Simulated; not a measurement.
# Honeycomb GeS monolayer in a perpendicular field

What dipole does a perpendicular field induce in the honeycomb GeS monolayer, and does the gap follow? A positive field points along +c.

Program: an electronic-structure code. Level of theory: plane-wave DFT, PBE-D3(BJ), built-in PAW. Results are calculated unless marked as measured.

### 1. The starting structure

The cell holds 2 atoms: 1 S and 1 Ge. Cell: a = 3.490 Å, b = 3.490 Å, c = 33.760 Å, α = 90.0°, β = 90.0°, γ = 120.0°. Vacuum lies along c.

### 2. Relaxation

The starting cell is a guess, so the in-plane lattice and the atoms are relaxed first, with the slab cut off from its images along the normal.

File input.yaml:

```yaml
crystal:
  lattice:
    - [3.49, 0.0, 0.0]
    - [-1.745, 3.0224286592, 0.0]
    - [0.0, 0.0, 33.7599999984]
  atoms:
    - { symbol: S, position: [0.6666666667, 0.3333333333, 0.4798578199] }
    - { symbol: Ge, position: [0.3333333333, 0.6666666667, 0.5201421801] }
  periodic: [true, true, false]
kpoints:
  mp_grid: { grid: [12, 12, 1] }
hamiltonian:
  xc: pbe
  dispersion: d3bj
scf:
  occupations: { method: fermi_dirac, width: 0.05 }
  convergence: { dr2_threshold: 1.0e-09 }
relax:
  f_tol: 0.004
  max_steps: 90
  cell: {}
output:
  write_potential: true
  write_density: true
  volumetric_format: npy
```

The run is started by

```bash
> dft run input.yaml --threads 2 --pin off --max-ram 3072MiB --backend cpu --events-out ev --progress --plain --runs-dir out
```

Numbers of over 12 decimals in the logs are rounded to 6 here.

The program printed:

```text
Warning: relax.cell: scf.convergence.dr2_threshold = 1e-9 eV is looser than the 1.54979170791e-10 eV advised for a relaxation that steers and ends on the stress (1e-10 eV for each atom of the cell: 2, times the square of relax.cell.stress_2d_tol = 0.05 N/m over 11.4 Å (the atoms' height at the walk's start and 5 Å past either face), 4.401e-2 GPa, over a crystal's default 0.05). What an SCF threshold leaves in a stress goes as its square root, and in the free energy as the threshold itself, and one threshold admits the most on a small cell: [figures from the program's tests cut] Set scf.convergence.dr2_threshold to 1.54979170791e-10 eV or tighter. [rest of the remark cut]
Engine: dft, x86_64-unknown-linux-gnu
Pseudopotentials: kind: paw
Pseudopotential: S, paw, valence charge 6, recommended cutoff 420 eV (normal), S.paw
Pseudopotential: Ge, paw, valence charge 14, recommended cutoff 420 eV (normal), Ge.paw
Functional definition: PBE
  parameter kappa = 0.804
  parameter beta = 0.066725
  exchange = pbe_x(kappa = kappa, mu = beta*pi^2/3)
  correlation = pbe_c(beta = beta)
Crystal: 2 atoms, lattice volume = 356.110 Å³
Basis set: ecut = 420 eV, 6935 PW (Γ), exchange–correlation on 48×48×480 points (8 copies of the dense FFT grid, shifted against one another)
Bands: 14, of which v1, the nominal top of the filled ones, is band 10 counted from 1 (9 counted from 0)
Symmetry: 6 space group operations
Space group: P3m1 (ITA 156), of the structure as read, at distance tolerance 7.1e-5 Å
k-points: 19 of 144 (time reversal used)
Non-local potential: S, projectors of the file, l = 0: 2, l = 1: 2, l = 2: 2
Non-local potential: Ge, projectors of the file, l = 0: 2, l = 1: 2, l = 2: 3, l = 3: 1
PAW form: soft (Blöchl's): semilocal exchange-correlation on the pseudo side does not see the compensation charge
PAW one-centre angular grid: S, 110 points (default); XC on 64 Gauss nodes
PAW one-centre angular grid: Ge, 590 points (default); XC on 64 Gauss nodes
Initial density: superposition of atomic densities (neutral atoms: chi_scale 0, normalization atom), corrected by the library's trained network
Initial wavefunctions: pseudopotential atomic-orbital guess
Functional: x = pbe(κ = 0.804, μ = 0.219515), c = pbe(β = 0.066725)
SCF iter   1: F=—  HF=-5197.830046 eV  |F-HF|=—  |Δ(HF+E_count)|=         —  Δρ=9.00e-4  dr2=7.11e-3  ethr=1.77e-3  ⟨swp⟩=10.8  Hψ=2195  notcnv=0
preconditioner: auto → Resta (q_TF=auto, 1.688 Å⁻¹)  ε∞=1.4  [insulator: Δε(μ)=2.535 eV  Ē_g=9.870 eV  σ=0.050 eV  W_gap=1.00  n_scr=18 (ndim 8)  ℏωp=6.2 eV  f_vac=0.827  D(μ)=0.00/eV (n_scr^D=0)  ε∞_Penn≈1.4  vacuum switching on, ρ_ref=7.1e-3 e/Å³]
SCF iter   2: F=—  HF=-5197.831160 eV  |F-HF|=—  |Δ(HF+E_count)|=   1.11e-3  Δρ=6.56e-4  dr2=6.49e-3  ethr=3.56e-5  ⟨swp⟩=4.0  Hψ=814  notcnv=0
SCF iter   3: F=—  HF=-5197.831024 eV  |F-HF|=—  |Δ(HF+E_count)|=   1.36e-4  Δρ=4.11e-4  dr2=3.51e-3  ethr=3.25e-5  ⟨swp⟩=2.2  Hψ=375  notcnv=0
SCF iter   4: F=—  HF=-5197.830871 eV  |F-HF|=—  |Δ(HF+E_count)|=   1.53e-4  Δρ=1.72e-4  dr2=3.29e-4  ethr=1.76e-5  ⟨swp⟩=1.9  Hψ=294  notcnv=0
SCF iter   5: F=—  HF=-5197.830994 eV  |F-HF|=—  |Δ(HF+E_count)|=   1.23e-4  Δρ=5.57e-5  dr2=1.95e-5  ethr=1.64e-6  ⟨swp⟩=2.2  Hψ=379  notcnv=0
SCF iter   6: F=—  HF=-5197.831008 eV  |F-HF|=—  |Δ(HF+E_count)|=   1.40e-5  Δρ=1.27e-5  dr2=7.81e-7  ethr=9.74e-8  ⟨swp⟩=3.4  Hψ=581  notcnv=0
SCF iter   7: F=—  HF=-5197.831000 eV  |F-HF|=—  |Δ(HF+E_count)|=   7.47e-6  Δρ=2.23e-6  dr2=2.19e-8  ethr=3.90e-9  ⟨swp⟩=2.7  Hψ=421  notcnv=0
SCF iter   8: F=—  HF=-5197.831000 eV  |F-HF|=—  |Δ(HF+E_count)|=   4.02e-8  Δρ=6.83e-7  dr2=1.44e-9  ethr=1.09e-10  ⟨swp⟩=2.8  Hψ=515  notcnv=0
SCF iter   9: F=-5197.831000 eV  HF=-5197.831000 eV  |F-HF|=7.19e-10  |Δ(HF+E_count)|=   3.55e-9  Δρ=1.27e-7  dr2=1.06e-10  ethr=5.00e-12  ⟨swp⟩=10.7  Hψ=1753  notcnv=0
SCF 1 converged in 9 iterations: F = -5197.831000 eV  dr2 = 1.06e-10
  greatest PAW one-centre occupation: 0.998 electrons in one spin orbital (limit 2), on the Ge atom at site 1 (counted from 0), in its partial waves of l = 2
relax step   1: F+E_penalty+E_count = -5197.83100037 eV  Δ(F+E_penalty+E_count) = +0.000e0 eV  max|allowed force component| = 4.486e-2 eV/Å  Δτ_max = 0.0000 Å  P = -0.382 N/m  Ω = 356.110 Å³  fix = [c, alpha, beta]  reactions: c -0.000 N/m  (9 SCF iters, accepted)
Crystal: 2 atoms, lattice volume = 353.818 Å³
Basis set: ecut = 420 eV, 6887 PW (Γ), exchange–correlation on 48×48×480 points (8 copies of the dense FFT grid, shifted against one another)
Initial density: handed on by an earlier stage of this run
Initial wavefunctions: those handed on with the density
iter 1 solved again at ethr=5.62e-7 eV; its pass at ethr=3.10e-3 eV (dr2=1.12e-4 eV) is discarded
SCF iter   1: F=—  HF=-5197.832188 eV  |F-HF|=—  |Δ(HF+E_count)|=         —  Δρ=9.33e-5  dr2=9.44e-5  ethr=5.62e-7  ⟨swp⟩=3.3  Hψ=2007  notcnv=0
preconditioner: auto → Resta (q_TF=auto, 1.690 Å⁻¹)  ε∞=1.4  [insulator: Δε(μ)=2.534 eV  Ē_g=9.931 eV  σ=0.050 eV  W_gap=1.00  n_scr=18 (ndim 8)  ℏωp=6.2 eV  f_vac=0.828  D(μ)=0.00/eV (n_scr^D=0)  ε∞_Penn≈1.4  vacuum switching on, ρ_ref=7.2e-3 e/Å³]
SCF iter   2: F=—  HF=-5197.832179 eV  |F-HF|=—  |Δ(HF+E_count)|=   8.62e-6  Δρ=8.03e-5  dr2=1.51e-4  ethr=4.72e-7  ⟨swp⟩=2.0  Hψ=328  notcnv=0
SCF iter   3: F=—  HF=-5197.832163 eV  |F-HF|=—  |Δ(HF+E_count)|=   1.65e-5  Δρ=4.05e-5  dr2=2.22e-5  ethr=4.72e-7  ⟨swp⟩=2.2  Hψ=322  notcnv=0
SCF iter   4: F=—  HF=-5197.832160 eV  |F-HF|=—  |Δ(HF+E_count)|=   3.05e-6  Δρ=1.38e-5  dr2=1.29e-6  ethr=1.11e-7  ⟨swp⟩=1.8  Hψ=309  notcnv=0
SCF iter   5: F=—  HF=-5197.832151 eV  |F-HF|=—  |Δ(HF+E_count)|=   8.61e-6  Δρ=3.00e-6  dr2=3.21e-8  ethr=6.43e-9  ⟨swp⟩=2.2  Hψ=365  notcnv=0
SCF iter   6: F=—  HF=-5197.832151 eV  |F-HF|=—  |Δ(HF+E_count)|=   3.28e-8  Δρ=5.89e-7  dr2=1.24e-9  ethr=1.61e-10  ⟨swp⟩=3.5  Hψ=543  notcnv=0
SCF iter   7: F=-5197.832151 eV  HF=-5197.832151 eV  |F-HF|=2.10e-10  |Δ(HF+E_count)|=  2.31e-10  Δρ=1.39e-7  dr2=9.55e-11  ethr=5.00e-12  ⟨swp⟩=10.1  Hψ=1702  notcnv=0
SCF 2 converged in 7 iterations: F = -5197.832151 eV  dr2 = 9.55e-11
relax step   2: F+E_penalty+E_count = -5197.83215133 eV  Δ(F+E_penalty+E_count) = -1.151e-3 eV  max|allowed force component| = 2.521e-2 eV/Å  Δτ_max = 0.0011 Å  P = -0.182 N/m  Ω = 353.818 Å³  energy of the carried Pulay correction = +3.114e-5 eV  fix = [c, alpha, beta]  reactions: c -0.000 N/m  (7 SCF iters, accepted)
Crystal: 2 atoms, lattice volume = 351.911 Å³
Basis set: ecut = 420 eV, 6851 PW (Γ), exchange–correlation on 48×48×480 points (8 copies of the dense FFT grid, shifted against one another)
iter 1 solved again at ethr=7.68e-7 eV; its pass at ethr=3.10e-3 eV (dr2=1.54e-4 eV) is discarded
SCF iter   1: F=—  HF=-5197.832511 eV  |F-HF|=—  |Δ(HF+E_count)|=         —  Δρ=8.24e-5  dr2=1.30e-4  ethr=7.68e-7  ⟨swp⟩=3.1  Hψ=1946  notcnv=0
preconditioner: auto → Resta (q_TF=auto, 1.692 Å⁻¹)  ε∞=1.4  [insulator: Δε(μ)=2.540 eV  Ē_g=9.959 eV  σ=0.050 eV  W_gap=1.00  n_scr=18 (ndim 8)  ℏωp=6.3 eV  f_vac=0.828  D(μ)=0.00/eV (n_scr^D=0)  ε∞_Penn≈1.4  vacuum switching on, ρ_ref=7.2e-3 e/Å³]
SCF iter   2: F=—  HF=-5197.832531 eV  |F-HF|=—  |Δ(HF+E_count)|=   2.06e-5  Δρ=1.05e-4  dr2=2.93e-4  ethr=6.49e-7  ⟨swp⟩=2.1  Hψ=334  notcnv=0
SCF iter   3: F=—  HF=-5197.832493 eV  |F-HF|=—  |Δ(HF+E_count)|=   3.87e-5  Δρ=3.33e-5  dr2=5.95e-6  ethr=6.49e-7  ⟨swp⟩=2.2  Hψ=327  notcnv=0
SCF iter   4: F=—  HF=-5197.832487 eV  |F-HF|=—  |Δ(HF+E_count)|=   6.12e-6  Δρ=8.43e-6  dr2=1.85e-7  ethr=2.98e-8  ⟨swp⟩=2.7  Hψ=387  notcnv=0
SCF iter   5: F=—  HF=-5197.832474 eV  |F-HF|=—  |Δ(HF+E_count)|=   1.22e-5  Δρ=2.25e-6  dr2=1.19e-8  ethr=9.27e-10  ⟨swp⟩=3.1  Hψ=523  notcnv=0
SCF iter   6: F=-5197.832474 eV  HF=-5197.832474 eV  |F-HF|=2.47e-10  |Δ(HF+E_count)|=   1.64e-8  Δρ=4.70e-7  dr2=7.66e-10  ethr=5.00e-12  ⟨swp⟩=8.2  Hψ=1925  notcnv=0
SCF 3 converged in 6 iterations: F = -5197.832474 eV  dr2 = 7.66e-10
relax step   3: F+E_penalty+E_count = -5197.83247449 eV  Δ(F+E_penalty+E_count) = -3.232e-4 eV  max|allowed force component| = 1.599e-2 eV/Å  Δτ_max = 0.0001 Å  P = +0.016 N/m  Ω = 351.911 Å³  energy of the carried Pulay correction = +5.720e-5 eV  fix = [c, alpha, beta]  reactions: c +0.000 N/m  (6 SCF iters, accepted)
[...]
relax step   4: F+E_penalty+E_count = -5197.83245211 eV  Δ(F+E_penalty+E_count) = +2.238e-5 eV  max|allowed force component| = 2.652e-2 eV/Å  Δτ_max = 0.0021 Å  P = +0.002 N/m  Ω = 351.606 Å³  energy of the carried Pulay correction = +6.138e-5 eV  fix = [c, alpha, beta]  (6 SCF iters, rejected (line search))
[...]
relax step   5: F+E_penalty+E_count = -5197.83248517 eV  Δ(F+E_penalty+E_count) = -1.069e-5 eV  max|allowed force component| = 6.874e-5 eV/Å  Δτ_max = 0.0007 Å  P = +0.000 N/m  Ω = 351.916 Å³  energy of the carried Pulay correction = +5.713e-5 eV  fix = [c, alpha, beta]  reactions: c +0.000 N/m  (6 SCF iters, accepted)
Initial wavefunctions: pseudopotential atomic-orbital guess (no wavefunctions were taken with the density)
iter 1 solved again at ethr=1.19e-6 eV; its pass at ethr=3.10e-3 eV (dr2=2.38e-4 eV) is discarded
SCF iter   1: F=—  HF=-5197.832446 eV  |F-HF|=—  |Δ(HF+E_count)|=         —  Δρ=2.52e-6  dr2=6.62e-9  ethr=1.19e-6  ⟨swp⟩=5.5  Hψ=3222  notcnv=0
eigensolver tolerance schedule: the retry pair's looser diagonalisation over-reported the residual by 36037.06 of it (diagonalisation noise at an unbounded share of the residual, at the tolerance the schedule requests for it); recorded, not acted on — ethr = c·dr2/N_el stays at c = 1.0e-1
preconditioner: auto → Resta (q_TF=auto, 1.692 Å⁻¹)  ε∞=1.4  [insulator: Δε(μ)=2.543 eV  Ē_g=9.957 eV  σ=0.050 eV  W_gap=1.00  n_scr=18 (ndim 8)  ℏωp=6.3 eV  f_vac=0.828  D(μ)=0.00/eV (n_scr^D=0)  ε∞_Penn≈1.4  vacuum switching on, ρ_ref=7.2e-3 e/Å³]
SCF iter   2: F=—  HF=-5197.832428 eV  |F-HF|=—  |Δ(HF+E_count)|=   1.78e-5  Δρ=1.41e-6  dr2=5.70e-9  ethr=3.31e-11  ⟨swp⟩=5.6  Hψ=907  notcnv=0
SCF iter   3: F=—  HF=-5197.832428 eV  |F-HF|=—  |Δ(HF+E_count)|=   1.08e-8  Δρ=1.52e-6  dr2=6.01e-8  ethr=2.85e-11  ⟨swp⟩=2.0  Hψ=456  notcnv=0  recentre
SCF iter   4: F=-5197.832428 eV  HF=-5197.832428 eV  |F-HF|=1.91e-11  |Δ(HF+E_count)|=   7.64e-9  Δρ=4.32e-7  dr2=2.46e-10  ethr=5.00e-12  ⟨swp⟩=12.5  Hψ=2342  notcnv=0
SCF 6 converged in 4 iterations: F = -5197.832428 eV  dr2 = 2.46e-10
relax step   6: F+E_penalty+E_count = -5197.83242810 eV  Δ(F+E_penalty+E_count) = +5.708e-5 eV  max|allowed force component| = 8.741e-5 eV/Å  Δτ_max = 0.0000 Å  P = +0.000 N/m  Ω = 351.916 Å³  fix = [c, alpha, beta]  reactions: c +0.000 N/m  stress off target by 1.55e-4 N/m on what of the cell is left free  SCF on the basis re-selected at this cell (its energy is not comparable with the rows above)  (4 SCF iters)
basis re-selected at this cell: Δ(F+E_penalty+E_count) = +5.708e-5 eV, ΔP = +0.000 N/m vs the last step (what re-selecting the basis moved, of the pressure what is left beyond the Pulay correction that the steps carried, after the strain that the cell walked since its last selection, with what the two solves' SCF thresholds leave and, on support functions, any second-order correction that the steps lacked; it is no m [...]
SCF converged after 4 iterations
Free energy (F): -5197.832428 eV
Harris-Foulkes:  -5197.832428 eV  (|F-HF|=1.91e-11)
Internal energy: -5197.832428 eV  (E = F + TS)
E sigma→0 (E₀):  -5197.832428 eV
Fermi energy:    -4.912562 eV
--- Per-component energies (eV) ---
  E_band       = -406.311521
  E_kinetic    = 215.356141
  E_local      = -28682.246950  (includes V_loc(G=0)·N_el)
  E_nonlocal   = 443.818207
  E_hartree    = 14038.864076
  E_xc         = -171.660284
  E_vxc        = -150.405316  (∫ρ·V_xc dr)
  E_paw        = -2616.199576  (= ΣΔE_a)
  E_vpaw       = -310.562808  (= ΣTr[D̂ρ^β])
  E_aug_tail   = 0.000306  (compensation charges beyond the density's cutoff)
  E_ewald      = 11574.595133
  E_disp       = -0.359481  (pairwise vdW)
  E_smearing   = -0.000000  (= −TS)
  E_closure    = -0.000000  (closes the sum)
  Σ components = -5197.832428   (vs F -5197.832428, Δ=0.00e0)
--- Forces (eV/Å), atoms counted from 1 ---
  atom   1  S      0.00000000    -0.00000000    -0.00008391
  atom   2  Ge     0.00000000     0.00000000     0.00009092
  max |Σ_I F_I| component: 7.01e-6 eV/Å
--- 2D stress c σ (N/m, compression-positive) ---
        0.000155      -0.000000       0.000000
       -0.000000       0.000155       0.000000
        0.000000       0.000000       0.000000
  P = ½ c Tr σ = 0.0002 N/m
--- Band table (eV; the first three rows and the last of 19) ---
  k-point 0: bands = [... 6 lower, -12.4015, -6.5191, -6.5191, -6.5154, -3.0310, -0.9046, -0.9046, -0.6771]
  k-point 1: bands = [... 6 lower, -12.3632, -7.1324, -6.6459, -6.4156, -2.6818, -1.1608 (-1.1608°), -0.7826, -0.5269]
  k-point 2: bands = [... 6 lower, -12.2894, -8.2097, -6.9574, -6.3018, -2.7007, -1.1641 (-1.1641°), -0.5450, -0.1211]
  k-point 18: bands = [... 6 lower, -13.3972, -10.1972, -8.3831, -6.8855, -3.5343, -1.3096, -0.2949, 2.8812]
  ° read free of the cell's end (the report's vacuum.weakly_bound_levels)
--- Relaxed structure (5 steps of the walk, 4 accepted, 1 SCFs on fresh bases) ---
  F+E_penalty+E_count = -5197.83242810 eV   max|allowed force component| = 8.741e-5 eV/Å   (the final SCF, on the basis selected at the relaxed cell)
  cell:  # Å, volume = 351.9163 Å³
    - [3.469390, -7.627186994262282e-19, 0]
    - [-1.734695, 3.004580, 0]
    - [0, 0, 33.7599999984]
  atoms:
    - { symbol: S, position: [0.666667, 0.333333, 0.479807] }
    - { symbol: Ge, position: [0.333333, 0.666667, 0.520193] }
```

Wall time 21 s (2 threads of Intel Xeon Platinum 8488C (Sapphire Rapids), shared host); peak memory 0.59 GiB.

Relaxation path:

```tsv
step	energy less that of the first step (eV)	largest force component (eV/Å)	volume (Å³)
1	0.0000	0.0449	356.11
2	-0.0012	0.0252	353.82
3	-0.0015	0.0160	351.91
4	-0.0015	0.0265	351.61
5	-0.0015	0.0001	351.92
6*	-0.0014	0.0001	351.92
```

Relaxation steps marked * repeat the geometry before them on a plane-wave basis chosen anew for their cell, so energy and pressure can jump there. Relaxation step 4 was tried and not accepted.

Forces are held to the 6 operations that the run works with; a distortion that breaks them can't arise in this run.

```tsv
cell as run	before	after	change
a (Å)	3.490	3.469	-0.6 %
b (Å)	3.490	3.469	-0.6 %
```

Final coordinates:

```xyz
2
Lattice="3.4694 0.0000 0.0000 -1.7347 3.0046 0.0000 0.0000 0.0000 33.7600" Properties=species:S:1:pos:R:3
S     1.7347    1.0015   16.1983
Ge    0.0000    2.0031   17.5617
```

Numbers from this step:

```yaml
gap_on_the_k_mesh: 2.543 eV
```

The lattice constant a goes from 3.490 to 3.469 Å.

(Part 1 of 2 ends here.)

[Logs are printed without paths, hosts, clocks, repeated set-up lines and the standing remarks that a program may print on its own settings, such as how far it seeks lower states.]

[Hosts, paths, dates, database ids (printed as entryN), source tags and the programs' standing remarks are cut or masked in the printed files.]

[Maps of the electrostatic potential energy from the program leave out the sawtooth potential of an applied field or a dipole correction, so their vacuum need not be flat; planar profiles and work functions include it.]
